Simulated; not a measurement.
# Ge5H2 (hydrogen-terminated (110) film, 5 layers): band edges against the vacuum level

How far do hybrids and GW move each band edge of Ge5H2 (hydrogen-terminated (110) film, 5 layers) on an absolute scale?

Program: an electronic-structure code. Level of theory: density functionals and G0W0, plane waves, PAW, Coulomb interaction cut off across the vacuum. Results are calculated unless marked as measured.

This is a report of a sequence of runs, with most program output left out.

### 1. The starting structure

The cell holds 14 atoms: 10 Ge and 4 H. Its edges and angles: a = 4.001 Å, b = 5.658 Å, c = 44.200 Å, α = 90.0°, β = 90.0°, γ = 90.0°. It derives from Ge. Vacuum lies along c.

The structure was relaxed with PBEsol (ions only). The runs that relaxed it are not among those shown. The Coulomb interaction is cut off across the vacuum.

### 2. PBEsol, 6×4×1 mesh

Levels along a band path, at the cheap level, show where the edges lie and whether the meshes to come will hold them.

This step: DFT, PBEsol, plane waves, PAW; PAW set soft_1.

The input, input.yaml:

```yaml
crystal:
  lattice:
    - [4.000810168, 0.0, 0.0]
    - [0.0, 5.658, 0.0]
    - [0.0, 0.0, 44.2]
  atoms:
    - { symbol: Ge, position: [0.0, 0.0029421802, 0.4100844888] }
    - { symbol: Ge, position: [0.0, 0.7500327669, 0.4547781632] }
    - { symbol: Ge, position: [0.5, 0.4999672331, 0.4547781632] }
    - { symbol: Ge, position: [0.5, 0.2470578198, 0.4100844888] }
    - { symbol: Ge, position: [0.0, -0.0002244837, 0.5] }
    - { symbol: Ge, position: [0.0, 0.7500327669, 0.5452218368] }
    - { symbol: Ge, position: [0.5, 0.4999672331, 0.5452218368] }
    - { symbol: Ge, position: [0.5, 0.2502244837, 0.5] }
    - { symbol: Ge, position: [0.0, 0.0029421802, 0.5899155112] }
    - { symbol: Ge, position: [0.5, 0.2470578198, 0.5899155112] }
    - { symbol: H, position: [0.0, 0.8436833107, 0.381492143] }
    - { symbol: H, position: [0.5, 0.4063166893, 0.381492143] }
    - { symbol: H, position: [0.0, 0.8436833107, 0.618507857] }
    - { symbol: H, position: [0.5, 0.4063166893, 0.618507857] }
  periodic: [true, true, false]
kpoints:
  mp_grid: { grid: [6, 4, 1] }
  band_path:
    path: [[0, 0, 0], [0.5, 0, 0], [0.5, 0.5, 0], [0, 0.5, 0], [0, 0, 0]]
    npoints: 10
hamiltonian:
  xc: pbesol
  pseudopotentials: { kind: paw, paw: { folder: soft_1 }, xc_functional: pbe }
scf:
  occupations: { method: fermi_dirac, width: 0.02 }
  n_extra_bands: 8
output:
  eigenvalues: true
  write_density: true
  write_potential: true
  elf: true
  volumetric_format: npy
```

Command:

```bash
dft run input.yaml --threads 3 --pin off --max-ram 92160MiB --backend cuda --events-out ev --progress --plain --runs-dir out --devices 1 --max-vram 13GiB
```

Elapsed: 14 s, on 1 × NVIDIA H100 80GB HBM3 (shared by 6 runs) with 3 threads of AMD EPYC 7R13 (Zen 3), shared host; peak memory 1.4 GiB; 14 s of CPU time.

This step gave:

```
filled bands                    : 72
gap                             : 0.6787 eV
valence top at                  : Γ
conduction bottom at            : Y
least direct gap                : 1.015 eV
cell height                     : 44.2 Å
thickness between outer atoms   : 10.48 Å
ionisation potential (top face) : 4.276 eV
electron affinity (top face)    : 3.597 eV
```

The gap is indirect, with the least direct gap 0.34 eV higher.

Planar mean of the electrostatic potential energy against height above the sheet's middle:

| height above the sheet's middle (Å) | planar mean of the electrostatic potential energy (eV) |
| --- | --- |
| -8.5 | -3.6e-4 |
| -8.0 | -0.00106 |
| -7.5 | -0.00318 |
| -7.0 | -0.0177 |
| -6.5 | -0.0837 |
| -6.0 | -0.396 |
| -5.5 | -1.99 |
| -5.0 | -3.59 |
| -4.5 | -6.99 |
| -4.0 | -8.79 |
| -3.5 | -7.71 |
| -3.0 | -4.86 |
| -2.5 | -7.63 |
| -2.0 | -8.90 |
| -1.5 | -7.58 |
| -1.0 | -4.67 |
| -0.5 | -7.55 |
| 0.0 | -8.90 |
| 0.5 | -7.55 |
| 1.0 | -4.67 |
| 1.5 | -7.58 |
| 2.0 | -8.90 |
| 2.5 | -7.63 |
| 3.0 | -4.86 |
| 3.5 | -7.71 |
| 4.0 | -8.79 |
| 4.5 | -6.99 |
| 5.0 | -3.59 |
| 5.5 | -1.99 |
| 6.0 | -0.396 |
| 6.5 | -0.0837 |
| 7.0 | -0.0177 |
| 7.5 | -0.00318 |
| 8.0 | -0.00106 |
| 8.5 | -3.6e-4 |

### 3. HSE06, 6×4×1 mesh

The screened hybrid is the usual rung above semilocal functionals: a quarter of exact exchange, cut off beyond a few ångström.

This step: DFT, HSE06, plane waves, PAW; PAW set soft_1.

Edit input.yaml of step 2 so:

```diff
@@ -24,9 +24,9 @@
   band_path:
-    path: [[0, 0, 0], [0.5, 0, 0], [0.5, 0.5, 0], [0, 0.5, 0], [0, 0, 0]]
-    npoints: 10
+    path: [[0.0, 0.0, 0.0], [0.5, 0.0, 0.0], [0.5, 0.5, 0.0], [0.0, 0.5, 0.0]]
+    npoints: 1
 hamiltonian:
-  xc: pbesol
-  pseudopotentials: { kind: paw, paw: { folder: soft_1 }, xc_functional: pbe }
+  xc: hse06
+  pseudopotentials: { kind: paw, paw: { folder: soft_1 } }
 scf:
-  occupations: { method: fermi_dirac, width: 0.02 }
+  occupations: { method: fixed }
   n_extra_bands: 8
@@ -34,5 +34 @@
   eigenvalues: true
-  write_density: true
-  write_potential: true
-  elf: true
-  volumetric_format: npy
```

The job ended after 2 min (1 × NVIDIA H100 80GB HBM3 (shared by 6 runs) with 3 threads; peak memory 2.8 GiB; 2.8 min of CPU time).

Numbers from this step:

| Quantity | Value |
| --- | --- |
| gap | 1.403 eV |
| valence top at | Γ |
| conduction bottom at | Y |
| least direct gap | 1.642 eV |
| cell height | 44.2 Å |
| thickness between outer atoms | 10.48 Å |
| ionisation potential (top face) | 4.624 eV |
| electron affinity (top face) | 3.221 eV |
| exact-exchange fraction | 0.25 |

The gap stands +0.72 eV against PBEsol.

### 4. G0W0@PBEsol, 668 bands, 4×4×1 mesh

G0W0 replaces the xc potential by the self-energy, built once from these orbitals. Only a window of levels is corrected, while the sums run over the empty bands that the input names. This step takes PAW set soft_1 files.

This step: G0W0 on PBEsol, plane waves, PAW; PAW set soft_1.

Edit input.yaml of step 3 so:

```diff
@@ -22,13 +22,13 @@
 kpoints:
-  mp_grid: { grid: [6, 4, 1] }
-  band_path:
-    path: [[0.0, 0.0, 0.0], [0.5, 0.0, 0.0], [0.5, 0.5, 0.0], [0.0, 0.5, 0.0]]
-    npoints: 1
+  mp_grid: { grid: [4, 4, 1] }
 hamiltonian:
-  xc: hse06
-  pseudopotentials: { kind: paw, paw: { folder: soft_1 } }
+  xc: pbesol
+  pseudopotentials: { kind: paw, paw: { folder: soft_1 }, xc_functional: pbe }
 scf:
   occupations: { method: fixed }
-  n_extra_bands: 8
-output:
-  eigenvalues: true
+gw:
+  n_empty_bands: 596
+  ecut_chi: 41
+  qp_bands: [v4, c4]
+  qp_kpoints: band_edges
+  screening: { model: contour_deformation }
```

Run time: 80 s. Hardware: 1 × NVIDIA H100 80GB HBM3 (shared by 6 runs) with 3 threads; peak memory 3.9 GiB; 2.1 min of CPU time.

This step gave:

* bands summed: 668
* plane waves in the screening matrix: 555
* G0W0 gap on the mesh: 1.357 eV
* k of the valence top: 0, 0, 0
* k of the conduction bottom: 0, -0.5, 0
* starting gap on the mesh: 0.6707 eV
* least direct G0W0 gap on the computed points: 1.413 eV

The gap on the mesh goes from 0.67 eV to 1.36 eV, a correction of +0.69 eV. Between the two edge states, bare exchange in place of the xc potential would open the gap by 4.99 eV, and correlation takes back 4.30 eV.

### 5. G0W0@PBEsol, 1547 bands, 4×4×1 mesh

Another rung: the empty bands reach about as high as the screening cutoff, so the two stay in balance.

Edit input.yaml of step 4 so:

```diff
@@ -28,5 +28,6 @@
   occupations: { method: fixed }
+  convergence: { dr2_threshold: 1.0e-10 }
 gw:
-  n_empty_bands: 596
-  ecut_chi: 41
+  n_empty_bands: 1475
+  ecut_chi: 75.0
   qp_bands: [v4, c4]
```

Elapsed: 1.9 min, on 1 × NVIDIA H100 80GB HBM3 (shared by 6 runs) with 3 threads; peak memory 9.3 GiB; 2.9 min of CPU time.

Numbers from this step:

* bands summed: 1547
* plane waves in the screening matrix: 1437
* G0W0 gap on the mesh: 1.462 eV
* k of the valence top: 0, 0, 0
* k of the conduction bottom: 0, -0.5, 0
* starting gap on the mesh: 0.6707 eV
* least direct G0W0 gap on the computed points: 1.605 eV

Against the run with 4×4×1 mesh, 596 empty bands, screening to 41 eV, PAW set soft_1 files, the gap moves by +0.11 eV.

### 6. Edges on one scale

Energies in eV below the vacuum level of the top face. Times are wall times on 1 × NVIDIA H100 80GB HBM3 (shared by 6 runs) with 3 threads of AMD EPYC 7R13 (Zen 3), shared host, good to a factor of about two.

| level | mesh | ionisation potential | electron affinity | difference | time |
| --- | --- | --- | --- | --- | --- |
| PBEsol | 6×4×1 | 4.28 | 3.60 | 0.68 | 14 s |
| HSE06 | 6×4×1 | 4.62 | 3.22 | 1.40 | 2 min |
| G0W0@PBEsol, 668 bands | 4×4×1 | 4.24 | 2.88 | 1.36 | 80 s |
| G0W0@PBEsol, 1547 bands | 4×4×1 | 4.59 | 3.13 | 1.46 | 1.9 min |

### 7. Results

```json
{
  "PBEsol": "IP 4.28 eV, EA 3.60 eV",
  "HSE06": "IP 4.62 eV, EA 3.22 eV",
  "G0W0@PBEsol, 1547 bands (short of the band limit)": "IP 4.59 eV, EA 3.13 eV",
  "estimated G0W0 limit": "IP 4.86 eV, EA 3.32 eV",
  "known limits": "not at the basis limit; coarse mesh for a sheet; no spin-orbit coupling"
}
```

What this shows: From 668 to 1547 bands the ionisation potential grows by +0.35 eV while the gap changes by +0.11 eV. A line in one over the bands estimates limits of 4.86 eV and 3.32 eV. Against PBEsol, G0W0 at that limit moves the valence edge by −0.58 eV and the conduction edge by +0.28 eV. Absolute G0W0 levels, the valence edge above all, usually converge more slowly with bands than the gap, and all values hold for this one mesh. In a film the band edges may be surface states, so its gap need not approach the bulk's. At these cutoffs the gaps of films stand short of the band limit, often by tenths of an eV, while the trend with thickness is less touched. The mesh in the plane is coarse for a sheet; gap and any exciton binding can still move on denser ones. The many-body steps are scalar-relativistic: spin-orbit coupling is not in them.

[Paths, hosts, dates, memory and timing lines, banners, echoed tables and standing remarks are left out of the program output.]

[Logs are printed without paths, hosts, clocks, repeated set-up lines and the standing remarks that a program may print on its own settings, such as how far it seeks lower states.]

[Runs of the session that timed out or met a known fault of the program may be left out.]

[Cells called generated may have been cut or substituted from an entry of the Crystallography Open Database or the Materials Project.]

[Hosts, paths, dates, database ids (printed as entryN), source tags and the programs' standing remarks are cut or masked in the printed files.]
